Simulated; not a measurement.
# Band gap of HfS2/HfS2/HfS2 (1T multilayer) from density functionals to GW

Which level of theory is worth its cost for the gap of HfS2/HfS2/HfS2 (1T multilayer)?

Calculated with an electronic-structure code; density functionals, hybrids and G0W0, plane waves, PAW.

Most raw output is cut from this account.

## 1. Set-up

The cell holds 9 atoms: 3 Hf and 6 S. Its edges and angles: a = 3.614 Å, b = 3.614 Å, c = 52.100 Å, α = 90.0°, β = 90.0°, γ = 120.0°. Regions: layer 1 (HfS2), 3 atoms (1 Hf and 2 S); layer 2 (HfS2), 3 atoms (1 Hf and 2 S); layer 3 (HfS2), 3 atoms (1 Hf and 2 S). Vacuum lies along c.

The structure was relaxed with PBE-D3(BJ). At the settings of the band run the largest force is still 0.09 eV/Å. The runs that relaxed it are not among those shown. Spin-orbit coupling is left out unless a step names it. The Coulomb interaction is cut off across the vacuum.

## 2. PBE on the 6×6×1 mesh

The cheap functional maps the bands first; the places of the edges decide which points the dearer methods must see.

This step: DFT, PBE, plane waves, PAW; PAW set soft_1.

Contents of input.yaml:

```yaml
crystal:
  lattice:
    - [3.6143115939, 0.0, 0.0]
    - [-1.8071557969, 3.1300856575, 0.0]
    - [0.0, 0.0, 52.1]
  atoms:
    - { symbol: Hf, position: [0.0, 0.0, 0.3890936916] }
    - { symbol: S, position: [0.3333333333, 0.6666666667, 0.4169792864] }
    - { symbol: S, position: [0.6666666667, 0.3333333333, 0.3611506974] }
    - { symbol: Hf, position: [0.0, 0.0, 0.5] }
    - { symbol: S, position: [0.3333333333, 0.6666666667, 0.5278709897] }
    - { symbol: S, position: [0.6666666667, 0.3333333333, 0.4721290103] }
    - { symbol: Hf, position: [0.0, 0.0, 0.6109063084] }
    - { symbol: S, position: [0.3333333333, 0.6666666667, 0.6388493026] }
    - { symbol: S, position: [0.6666666667, 0.3333333333, 0.5830207136] }
  periodic: [true, true, false]
kpoints:
  mp_grid: { grid: [6, 6, 1] }
  band_path:
    path:
      - [0, 0, 0]
      - [0.5, 0, 0]
      - [0.3333333333333, 0.3333333333333, 0]
      - [0, 0, 0]
    npoints: 10
hamiltonian:
  xc: pbe
  pseudopotentials: { kind: paw, paw: { folder: soft_1 } }
scf:
  occupations: { method: fermi_dirac, width: 0.02 }
  n_extra_bands: 7
output:
  eigenvalues: true
  forces: true
  stress: true
  write_density: true
  write_potential: true
  elf: true
  volumetric_format: npy
```

Command:

```
$ dft run input.yaml --threads 3 --pin off --max-ram 92160MiB --backend cuda --events-out ev --progress --plain --runs-dir out --devices 1 --max-vram 13GiB
```

Elapsed: 7.7 s, on 1 × NVIDIA H100 80GB HBM3 (shared by 6 runs) with 3 threads of AMD EPYC 7R13 (Zen 3), shared host; peak memory 1.2 GiB; 9 s of CPU time.

Numbers from this step:

- filled bands: 57
- gap: 1.103 eV
- valence top at: Γ
- conduction bottom at: M
- least direct gap: 1.915 eV
- cell height: 52.10 Å
- thickness between outer atoms: 14.47 Å
- ionisation potential (top face): 6.313 eV
- electron affinity (top face): 5.210 eV

The gap is indirect, with the least direct gap 0.81 eV higher.

## 3. PBE+SOC on the 6×6×1 mesh

The many-body steps leave out spin-orbit coupling, so its effect is taken from a two-component run, with twice the bands.

This step: DFT, PBE with spin-orbit coupling, plane waves, PAW; PAW set soft_1.

Edit input.yaml of step 2 so:

```diff
@@ -20,13 +20,16 @@
     path:
-      - [0, 0, 0]
-      - [0.5, 0, 0]
-      - [0.3333333333333, 0.3333333333333, 0]
-      - [0, 0, 0]
-    npoints: 10
+      - [0.0, 0.0, 0.0]
+      - [0.5, 0.0, 0.0]
+      - [0.3333333333, 0.3333333333, 0.0]
+      - [0.25, 0.0, 0.0]
+    npoints: 1
 hamiltonian:
   xc: pbe
-  pseudopotentials: { kind: paw, paw: { folder: soft_1 } }
+  pseudopotentials: { kind: paw_fr, paw: { folder: soft_1 } }
 scf:
   occupations: { method: fermi_dirac, width: 0.02 }
-  n_extra_bands: 7
+  n_extra_bands: 14
+magnetization:
+  noncollinear: true
+  spin_orbit: true
 output:
@@ -35,5 +38 @@
   stress: true
-  write_density: true
-  write_potential: true
-  elf: true
-  volumetric_format: npy
```

Elapsed: 9.5 s, on 1 × NVIDIA H100 80GB HBM3 (shared by 6 runs) with 3 threads; peak memory 1.3 GiB; 15 s of CPU time.

Numbers from this step:

```
gap                             : 1.040 eV
valence top at                  : Γ
conduction bottom at            : M
least direct gap                : 1.910 eV
cell height                     : 52.10 Å
thickness between outer atoms   : 14.47 Å
ionisation potential (top face) : 6.244 eV
electron affinity (top face)    : 5.204 eV
```

The gap stands −0.06 eV against PBE.

## 4. HSE06 on the 6×6×1 mesh

HSE06 mixes in a quarter of exact exchange at short range. Exchange couples all pairs of k points, which makes a full band path dear, so levels are read on the mesh and at chosen points.

This step: DFT, HSE06, plane waves, PAW; PAW set soft_1.

Edit input.yaml of step 3 so:

```diff
@@ -26,13 +26,8 @@
 hamiltonian:
-  xc: pbe
-  pseudopotentials: { kind: paw_fr, paw: { folder: soft_1 } }
+  xc: hse06
+  pseudopotentials: { kind: paw, paw: { folder: soft_1 } }
 scf:
-  occupations: { method: fermi_dirac, width: 0.02 }
-  n_extra_bands: 14
-magnetization:
-  noncollinear: true
-  spin_orbit: true
+  occupations: { method: fixed }
+  n_extra_bands: 7
 output:
   eigenvalues: true
-  forces: true
-  stress: true
```

Wall time 53 s (1 × NVIDIA H100 80GB HBM3 (shared by 6 runs) with 3 threads); peak memory 1.9 GiB.

Numbers from this step:

- gap: 1.933 eV
- valence top at: Γ
- conduction bottom at: M
- least direct gap: 2.833 eV
- ionisation potential (top face): 6.956 eV
- electron affinity (top face): 5.023 eV

The gap stands +0.83 eV against PBE.

## 5. G0W0@PBE, 6×6×1 mesh, 783 empty bands, screening to 70 eV, PAW set soft_1 files

Now the one-shot GW correction: screening in the RPA, then the self-energy of the levels asked for. This step takes PAW set soft_1 files.

This step: G0W0 on PBE, plane waves, PAW; PAW set soft_1.

Edit input.yaml of step 4 so:

```diff
@@ -18,11 +18,4 @@
   mp_grid: { grid: [6, 6, 1] }
-  band_path:
-    path:
-      - [0.0, 0.0, 0.0]
-      - [0.5, 0.0, 0.0]
-      - [0.3333333333, 0.3333333333, 0.0]
-      - [0.25, 0.0, 0.0]
-    npoints: 1
 hamiltonian:
-  xc: hse06
+  xc: pbe
   pseudopotentials: { kind: paw, paw: { folder: soft_1 } }
@@ -30,4 +23,8 @@
   occupations: { method: fixed }
-  n_extra_bands: 7
-output:
-  eigenvalues: true
+  convergence: { dr2_threshold: 1.0e-10 }
+gw:
+  n_empty_bands: 783
+  ecut_chi: 70.0
+  qp_bands: [v3, c3]
+  qp_kpoints: band_edges
+  screening: { model: contour_deformation }
```

Run time: 42 s. Hardware: 1 × NVIDIA H100 80GB HBM3 (shared by 6 runs) with 3 threads; peak memory 3.1 GiB.

This step gave:

| Item | Value |
| --- | --- |
| bands summed | 840 |
| plane waves in the screening matrix | 845 |
| G0W0 gap on the mesh | 1.969 eV |
| k of the valence top | 0, 0, 0 |
| k of the conduction bottom | 0, -0.5, 0 |
| starting gap on the mesh | 1.103 eV |
| least direct G0W0 gap on the computed points | 2.867 eV |

The gap on the mesh goes from 1.10 eV to 1.97 eV, a correction of +0.87 eV. Between the two edge states, bare exchange in place of the xc potential would open the gap by 6.54 eV, and correlation takes back 5.67 eV.

## 6. All levels together

Times are wall times on 1 × NVIDIA H100 80GB HBM3 (shared by 6 runs) with 3 threads of AMD EPYC 7R13 (Zen 3), shared host, good to a factor of about two. G0W0 rows are gaps on the mesh, lowered by the amount that the mesh misses the start's edges, a rough step that assumes the same correction there, and left as they are where G0W0 moved an edge. Each GW time includes its own self-consistent start, and the row with a band path holds that path's cost.

```csv
level,mesh,"empty bands, cutoff",gap (eV),least direct gap (eV),time
PBE,6×6×1,-,1.10,1.91,7.7 s
PBE+SOC,6×6×1,-,1.04,1.91,9.5 s
HSE06,6×6×1,-,1.93,2.83,53 s
G0W0@PBE,6×6×1,"783, 70 eV",1.97,-,42 s
```

## 7. Results

| Quantity | Value |
| --- | --- |
| PBE | 1.10 eV |
| PBE+SOC | 1.04 eV |
| HSE06 | 1.93 eV |
| G0W0@PBE | 1.97 eV (840 bands) |
| how G0W0 is read | gap on the mesh, lowered by the amount that the mesh misses the start's edges, a rough step that assumes the same correction there |
| known limits | not at the basis limit; coarse mesh for a sheet; no spin-orbit coupling |

In words: The lowest rung within 0.25 eV of G0W0@PBE is HSE06 (1.93 eV). Of the functionals, HSE06 lies nearest G0W0@PBE (−0.04 eV). Spin-orbit coupling changes the PBE gap by −0.06 eV; only rows marked SOC hold it. Bands and cutoff are finite, so the gap is not at the basis limit. The miss can reach some tenths of an eV and take either sign; the mesh is an error of its own. The mesh in the plane is coarse for a sheet; gap and any exciton binding can still move on denser ones.

[Paths, hosts, dates, memory and timing lines, banners, echoed tables and standing remarks are left out of the program output.]

[Logs are printed without paths, hosts, clocks, repeated set-up lines and the standing remarks that a program may print on its own settings, such as how far it seeks lower states.]

[Runs of the session that timed out or met a known fault of the program may be left out.]

[Cells called generated may have been cut or substituted from an entry of the Crystallography Open Database or the Materials Project.]

[Hosts, paths, dates, database ids (printed as entryN), source tags and the programs' standing remarks are cut or masked in the printed files.]
